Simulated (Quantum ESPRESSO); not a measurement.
# Carriers in LaSb (invented, zincblende type), part 2 of 6

Wanted: the gap, valleys, effective masses and constant-relaxation-time transport of LaSb (invented, zincblende type).

Quantum ESPRESSO 7.5; DFT PBE, scalar-relativistic, plane waves, GBRV ultrasoft pseudopotentials.

So far, gap on the ground-state mesh (eV): step 2 (a first look on a coarse mesh) 1.28.

### 3. Relaxing the structure

Band edges move by tens of meV for each per cent of volume, so cell and ions are relaxed before anything is read from the bands.

File relax.in:

```
 &control
    calculation='vc-relax',
    prefix='x',
    outdir='./tmp',
    pseudo_dir='./pseudo',
    tprnfor=.true.,
    tstress=.true.,
    forc_conv_thr=2.0d-05,
    etot_conv_thr=1.0d-07,
    nstep=40,
 /
 &system
    ibrav=0,
    nat=2,
    ntyp=2,
    ecutwfc=40.0,
    ecutrho=240.0,
    occupations='fixed',
    nbnd=15,
 /
 &electrons
    conv_thr=1.0d-11,
    mixing_beta=0.7,
    electron_maxstep=100,
 /
 &ions
 /
 &cell
    press_conv_thr=0.1,
 /
ATOMIC_SPECIES
 La    138.9055  La.upf
 Sb    121.7600  Sb.upf
CELL_PARAMETERS angstrom
     0.000000000    4.029900000    4.029900000
     4.029900000    0.000000000    4.029900000
     4.029900000    4.029900000    0.000000000
ATOMIC_POSITIONS crystal
 La     0.000000000   0.000000000   0.000000000
 Sb     0.250000000   0.250000000   0.250000000
K_POINTS automatic
 6 6 6 0 0 0
```

Run with:

```bash
$ OMP_NUM_THREADS=1 mpirun -n 4 pw.x -nk 4 -in relax.in > relax.out
```

What it wrote:

```text
[banner, memory and clock lines left out]
Program PWSCF v.7.5

     Message from routine setup:
     using ibrav=0 with symmetry is DISCOURAGED, use correct ibrav instead

     G-vector sticks info

     bravais-lattice index     =            0
     lattice parameter (alat)  =      10.7698  a.u.
     unit-cell volume          =     883.3024 (a.u.)^3
     number of atoms/cell      =            2
     number of atomic types    =            2
     number of electrons       =        26.00
     number of Kohn-Sham states=           15
     kinetic-energy cutoff     =      40.0000  Ry
     charge density cutoff     =     240.0000  Ry
     scf convergence threshold =      1.0E-11
     mixing beta               =       0.7000
     number of iterations used =            8  plain     mixing
     energy convergence thresh.=      1.0E-07
     force convergence thresh. =      2.0E-05
     press convergence thresh. =      1.0E-01
     Exchange-correlation=  SLA  PW   PBX  PBC
                           (   1   4   3   4   0   0   0)
     nstep                     =           40

     celldm(1)=  10.769812  celldm(2)=   0.000000  celldm(3)=   0.000000
     celldm(4)=   0.000000  celldm(5)=   0.000000  celldm(6)=   0.000000

     crystal axes: (cart. coord. in units of alat)
               a(1) = (   0.000000   0.707107   0.707107 )
               a(2) = (   0.707107   0.000000   0.707107 )
               a(3) = (   0.707107   0.707107   0.000000 )

     reciprocal axes: (cart. coord. in units 2 pi/alat)
               b(1) = ( -0.707107  0.707107  0.707107 )
               b(2) = (  0.707107 -0.707107  0.707107 )
               b(3) = (  0.707107  0.707107 -0.707107 )

     PseudoPot. # 1 for La read from file:
     ./pseudo/La.upf
     Pseudo is Ultrasoft + core correction, Zval = 11.0
     Using radial grid of  995 points,  8 beta functions with:
                l(1) =   0
                l(2) =   0
                l(3) =   1
                l(4) =   1
                l(5) =   2
                l(6) =   2
                l(7) =   3
                l(8) =   3
     Q(r) pseudized with  8 coefficients,  rinner =    1.700   1.700   1.700
                                                       1.700   1.700   1.700
                                                       1.700

     PseudoPot. # 2 for Sb read from file:
     ./pseudo/Sb.upf
     Pseudo is Ultrasoft + core correction, Zval = 15.0
     Using radial grid of  891 points,  6 beta functions with:
                l(1) =   0
                l(2) =   0
                l(3) =   1
                l(4) =   1
                l(5) =   2
                l(6) =   2
     Q(r) pseudized with  8 coefficients,  rinner =    1.350   1.350   1.350
                                                       1.350   1.350

     atomic species   valence    mass     pseudopotential
     La               11.00   138.90550     La( 1.00)
     Sb               15.00   121.76000     Sb( 1.00)

     24 Sym. Ops. (no inversion) found

   Cartesian axes

     site n.     atom                  positions (alat units)
         1        La     tau(   1) = (   0.0000000   0.0000000   0.0000000  )
         2        Sb     tau(   2) = (   0.3535534   0.3535534   0.3535534  )

     number of k points=    16
                       cart. coord. in units 2pi/alat
        k(    1) = (   0.0000000   0.0000000   0.0000000), wk =   0.0092593
        k(    2) = (   0.1178511   0.1178511  -0.1178511), wk =   0.0740741
        k(    3) = (   0.2357023   0.2357023  -0.2357023), wk =   0.0740741
        k(    4) = (  -0.3535534  -0.3535534   0.3535534), wk =   0.0370370
        k(    5) = (   0.2357023   0.0000000  -0.0000000), wk =   0.0555556
        k(    6) = (   0.3535534   0.1178511  -0.1178511), wk =   0.2222222
        k(    7) = (  -0.2357023  -0.4714045   0.4714045), wk =   0.2222222
        k(    8) = (  -0.1178511  -0.3535534   0.3535534), wk =   0.2222222
        k(    9) = (   0.0000000  -0.2357023   0.2357023), wk =   0.1111111
        k(   10) = (   0.4714045   0.0000000  -0.0000000), wk =   0.0555556
        k(   11) = (  -0.1178511  -0.5892557   0.5892557), wk =   0.2222222
        k(   12) = (  -0.0000000  -0.4714045   0.4714045), wk =   0.1111111
        k(   13) = (  -0.7071068   0.0000000   0.0000000), wk =   0.0277778
        k(   14) = (  -0.2357023  -0.4714045   0.7071068), wk =   0.2222222
        k(   15) = (  -0.1178511  -0.3535534   0.5892557), wk =   0.2222222
        k(   16) = (  -0.7071068   0.2357023   0.0000000), wk =   0.1111111

     Dense  grid:    55369 G-vectors     FFT dimensions: (  54,  54,  54)

     Smooth grid:    30395 G-vectors     FFT dimensions: (  45,  45,  45)

     Check: negative core charge=   -0.000003

     Initial potential from superposition of free atoms

     starting charge      24.9679, renormalised to      26.0000

     negative rho (up, down):  7.475E-02 0.000E+00
     Starting wfcs are   29 randomized atomic wfcs

     per-process dynamical memory:    54.7 Mb

     Self-consistent Calculation

     iteration #  1     ecut=    40.00 Ry     beta= 0.70
     Davidson diagonalization with overlap
     ethr =  1.00E-02,  avg # of iterations =  2.0

     negative rho (up, down):  6.712E-02 0.000E+00

     total energy              =    -287.45779357 Ry
     estimated scf accuracy    <       0.42111202 Ry

     iteration #  2     ecut=    40.00 Ry     beta= 0.70
     Davidson diagonalization with overlap
     ethr =  1.62E-03,  avg # of iterations =  2.2

     negative rho (up, down):  6.280E-02 0.000E+00

     total energy              =    -287.56368411 Ry
     estimated scf accuracy    <       0.02704927 Ry

     iteration #  3     ecut=    40.00 Ry     beta= 0.70
     Davidson diagonalization with overlap
     ethr =  1.04E-04,  avg # of iterations =  9.9

     negative rho (up, down):  5.476E-02 0.000E+00

     total energy              =    -287.56481582 Ry
     estimated scf accuracy    <       0.05697956 Ry

     iteration #  4     ecut=    40.00 Ry     beta= 0.70
     Davidson diagonalization with overlap
     ethr =  1.04E-04,  avg # of iterations =  4.8

     negative rho (up, down):  4.992E-02 0.000E+00

     total energy              =    -287.57332974 Ry
     estimated scf accuracy    <       0.00097869 Ry

     iteration #  5     ecut=    40.00 Ry     beta= 0.70
     Davidson diagonalization with overlap
     c_bands:  1 eigenvalues not converged
     ethr =  3.76E-06,  avg # of iterations = 16.9

     negative rho (up, down):  5.050E-02 0.000E+00

     total energy              =    -287.57392547 Ry
     estimated scf accuracy    <       0.00103900 Ry

[...]
l(5) =   2
                l(6) =   2
     Q(r) pseudized with  8 coefficients,  rinner =    1.350   1.350   1.350
                                                       1.350   1.350

     atomic species   valence    mass     pseudopotential
     La               11.00   138.90550     La( 1.00)
     Sb               15.00   121.76000     Sb( 1.00)

     24 Sym. Ops. (no inversion) found

   Cartesian axes

     site n.     atom                  positions (alat units)
         1        La     tau(   1) = (  -0.0000000   0.0000000   0.0000000  )
         2        Sb     tau(   2) = (   0.3193179   0.3193179   0.3193179  )

     number of k points=    16
                       cart. coord. in units 2pi/alat
[...]
k(    9) = (  -0.0000000  -0.2609729   0.2609729), wk =   0.1111111
        k(   10) = (   0.5219458  -0.0000000   0.0000000), wk =   0.0555556
        k(   11) = (  -0.1304865  -0.6524323   0.6524323), wk =   0.2222222
        k(   12) = (  -0.0000000  -0.5219458   0.5219458), wk =   0.1111111
        k(   13) = (  -0.7829187   0.0000000  -0.0000000), wk =   0.0277778
        k(   14) = (  -0.2609729  -0.5219458   0.7829187), wk =   0.2222222
        k(   15) = (  -0.1304865  -0.3914594   0.6524323), wk =   0.2222222
        k(   16) = (  -0.7829187   0.2609729  -0.0000000), wk =   0.1111111

     Dense  grid:    40821 G-vectors     FFT dimensions: (  48,  48,  48)

     Smooth grid:    22219 G-vectors     FFT dimensions: (  40,  40,  40)

     Check: negative core charge=   -0.000004

     Initial potential from superposition of free atoms

     starting charge      24.9679, renormalised to      26.0000

[...]
Starting wfcs are   29 randomized atomic wfcs

     per-process dynamical memory:    45.5 Mb

     Self-consistent Calculation

[...]
c_bands:  1 eigenvalues not converged
     c_bands:  1 eigenvalues not converged
[...]
total energy              =    -287.62839111 Ry
[...]
iteration #  8     ecut=    40.00 Ry     beta= 0.70
     Davidson diagonalization with overlap
     ethr =  1.66E-08,  avg # of iterations =  4.1

[...]
total energy              =    -287.62839223 Ry
     estimated scf accuracy    <       0.00000005 Ry

     iteration #  9     ecut=    40.00 Ry     beta= 0.70
     Davidson diagonalization with overlap
     ethr =  2.03E-10,  avg # of iterations =  5.2

[...]
total energy              =    -287.62839228 Ry
     estimated scf accuracy    <          4.0E-09 Ry

     iteration # 10     ecut=    40.00 Ry     beta= 0.70
     Davidson diagonalization with overlap
     ethr =  1.53E-11,  avg # of iterations =  4.5

     negative rho (up, down):  5.119E-02 0.000E+00

     total energy              =    -287.62839228 Ry
     estimated scf accuracy    <          4.8E-10 Ry

     iteration # 11     ecut=    40.00 Ry     beta= 0.70
     Davidson diagonalization with overlap
     ethr =  1.84E-12,  avg # of iterations =  3.6

     negative rho (up, down):  5.119E-02 0.000E+00

     total energy              =    -287.62839228 Ry
     estimated scf accuracy    <          2.8E-10 Ry

     iteration # 12     ecut=    40.00 Ry     beta= 0.70
     Davidson diagonalization with overlap
     ethr =  1.06E-12,  avg # of iterations =  2.9

     negative rho (up, down):  5.119E-02 0.000E+00

     total energy              =    -287.62839228 Ry
     estimated scf accuracy    <          4.8E-11 Ry

     iteration # 13     ecut=    40.00 Ry     beta= 0.70
     Davidson diagonalization with overlap
     ethr =  1.84E-13,  avg # of iterations =  4.5

     negative rho (up, down):  5.119E-02 0.000E+00

     total energy              =    -287.62839228 Ry
     estimated scf accuracy    <          3.5E-12 Ry

     iteration # 14     ecut=    40.00 Ry     beta= 0.70
     Davidson diagonalization with overlap
     ethr =  1.00E-13,  avg # of iterations =  1.0

     negative rho (up, down):  5.119E-02 0.000E+00

     total energy              =    -287.62839228 Ry
     estimated scf accuracy    <          1.6E-12 Ry

     iteration # 15     ecut=    40.00 Ry     beta= 0.70
     Davidson diagonalization with overlap
     ethr =  1.00E-13,  avg # of iterations =  1.2

     negative rho (up, down):  5.119E-02 0.000E+00

     End of self-consistent calculation

          k = 0.0000 0.0000 0.0000 (  2733 PWs)   bands (ev):

[...]
k = 0.1305 0.1305-0.1305 (  2770 PWs)   bands (ev):

[...]
k = 0.2610 0.2610-0.2610 (  2785 PWs)   bands (ev):

[...]
k =-0.3915-0.3915 0.3915 (  2788 PWs)   bands (ev):

[...]
k = 0.2610-0.0000 0.0000 (  2754 PWs)   bands (ev):

[...]
k = 0.3915 0.1305-0.1305 (  2790 PWs)   bands (ev):

[...]
k =-0.2610-0.5219 0.5219 (  2792 PWs)   bands (ev):

[...]
k =-0.1305-0.3915 0.3915 (  2779 PWs)   bands (ev):

[...]
k =-0.0000-0.2610 0.2610 (  2790 PWs)   bands (ev):

   -27.0871 -21.4197 -21.4195 -21.4170 -21.4035 -21.4034 -10.7598 -10.7163
   -10.7029  -2.0071   4.2911   4.8153   4.8156   7.5871   7.6355

          k = 0.5219-0.0000 0.0000 (  2798 PWs)   bands (ev):

   -27.0861 -21.4190 -21.4190 -21.4152 -21.4037 -21.4033 -10.7934 -10.7253
   -10.7253  -1.8252   3.9405   5.2191   5.2191   6.9571   7.8164

          k =-0.1305-0.6524 0.6524 (  2784 PWs)   bands (ev):

   -27.0855 -21.4189 -21.4189 -21.4138 -21.4037 -21.4033 -10.8136 -10.7398
   -10.7295  -1.7184   4.0343   5.2416   5.3517   6.9799   7.7307

          k =-0.0000-0.5219 0.5219 (  2774 PWs)   bands (ev):

   -27.0855 -21.4190 -21.4190 -21.4136 -21.4036 -21.4034 -10.8084 -10.7518
   -10.7229  -1.7192   4.4007   4.8491   5.2253   7.0409   7.7132

          k =-0.7829 0.0000-0.0000 (  2778 PWs)   bands (ev):

   -27.0853 -21.4187 -21.4187 -21.4136 -21.4038 -21.4032 -10.8248 -10.7352
   -10.7352  -1.6826   3.8621   5.5202   5.5202   6.9192   7.7104

          k =-0.2610-0.5219 0.7829 (  2781 PWs)   bands (ev):

   -27.0859 -21.4192 -21.4190 -21.4145 -21.4036 -21.4033 -10.7995 -10.7371
   -10.7207  -1.7903   4.2157   4.8947   5.2024   7.2407   7.6876

          k =-0.1305-0.3915 0.6524 (  2778 PWs)   bands (ev):

   -27.0855 -21.4191 -21.4189 -21.4136 -21.4036 -21.4034 -10.8099 -10.7468
   -10.7265  -1.7191   4.5184   4.6307   5.3373   7.0552   7.7090

          k =-0.7829 0.2610-0.0000 (  2770 PWs)   bands (ev):

   -27.0853 -21.4189 -21.4187 -21.4133 -21.4037 -21.4033 -10.8148 -10.7455
   -10.7356  -1.6826   4.1907   4.9970   5.5355   6.8658   7.7010

     highest occupied, lowest unoccupied level (ev):     5.5355    6.8658

!    total energy              =    -287.62839228 Ry
     estimated scf accuracy    <          2.5E-14 Ry

     The total energy is the sum of the following terms:
     one-electron contribution =    -138.45083995 Ry
     hartree contribution      =      78.63688758 Ry
     xc contribution           =     -93.25466879 Ry
     ewald contribution        =    -134.55977112 Ry

     convergence has been achieved in  15 iterations

     negative rho (up, down):  5.119E-02 0.000E+00

     Forces acting on atoms (cartesian axes, Ry/au):

     atom    1 type  1   force =     0.00000000   -0.00000000   -0.00000000
     atom    2 type  2   force =    -0.00000000    0.00000000    0.00000000

     Total force =     0.000000     Total SCF correction =     0.000000

     Computing stress (Cartesian axis) and pressure

     negative rho (up, down):  5.119E-02 0.000E+00
          total   stress  (Ry/bohr**3)                   (kbar)     P=        0.31
   0.00000211   0.00000000   0.00000000            0.31        0.00        0.00
   0.00000000   0.00000211  -0.00000000            0.00        0.31       -0.00
   0.00000000  -0.00000000   0.00000211            0.00       -0.00        0.31

     XML data file, charge density, pseudopotentials, collected wavefunctions
```

It took 2.6 min on 4 MPI ranks of Arm Neoverse V1, shared host; peak memory 0.21 GiB.

The steps of the relaxation:

```csv
step,energy less that of the first step (eV),largest force (eV/Å),volume (Å³)
1,0.0000,0.0000,130.89
2,-0.1166,0.0000,127.35
3,-0.2785,0.0000,122.15
4,-0.4868,0.0000,114.63
5,-0.6976,0.0000,103.93
6,-0.7443,0.0000,94.07
7,-0.7504,0.0000,96.71
8,-0.7505,0.0000,96.44
9,-0.7505,0.0000,96.43
10,-0.7405,0.0000,96.43
```

```csv
"conventional cell, symmetrised",before,after,change
a (Å),8.060,7.279,-9.7 %
b (Å),8.060,7.279,-9.7 %
c (Å),8.060,7.279,-9.7 %
volume (Å³/atom),65.45,48.22,-26.3 %
```

The relaxed structure:

```
La Sb
1.0
     0.00000    3.63967    3.63967
     3.63967    0.00000    3.63967
     3.63967    3.63967    0.00000
La Sb
1 1
Direct
  0.00000 0.00000 0.00000
  0.25000 0.25000 0.25000
```

Numbers from this step:

```yaml
free_energy: -3913.3836 eV
energy_per_atom: -1956.6918 eV
volume_per_atom: 48.22 Å³
pressure: 0.031 GPa
gap_on_the_ground_state_mesh: 1.330 eV
```

The cell shrank by 26.3 % in volume.

[end of part 2 of 6]

[Launcher and loader lines and one remark on files are left out of these logs.]

[Logs are printed without paths, hosts, clocks, repeated set-up lines and the standing remarks that a program may print on its own settings, such as how far it seeks lower states.]

[Hosts, paths, dates, database ids (printed as entryN), source tags and the programs' standing remarks are cut or masked in the printed files.]
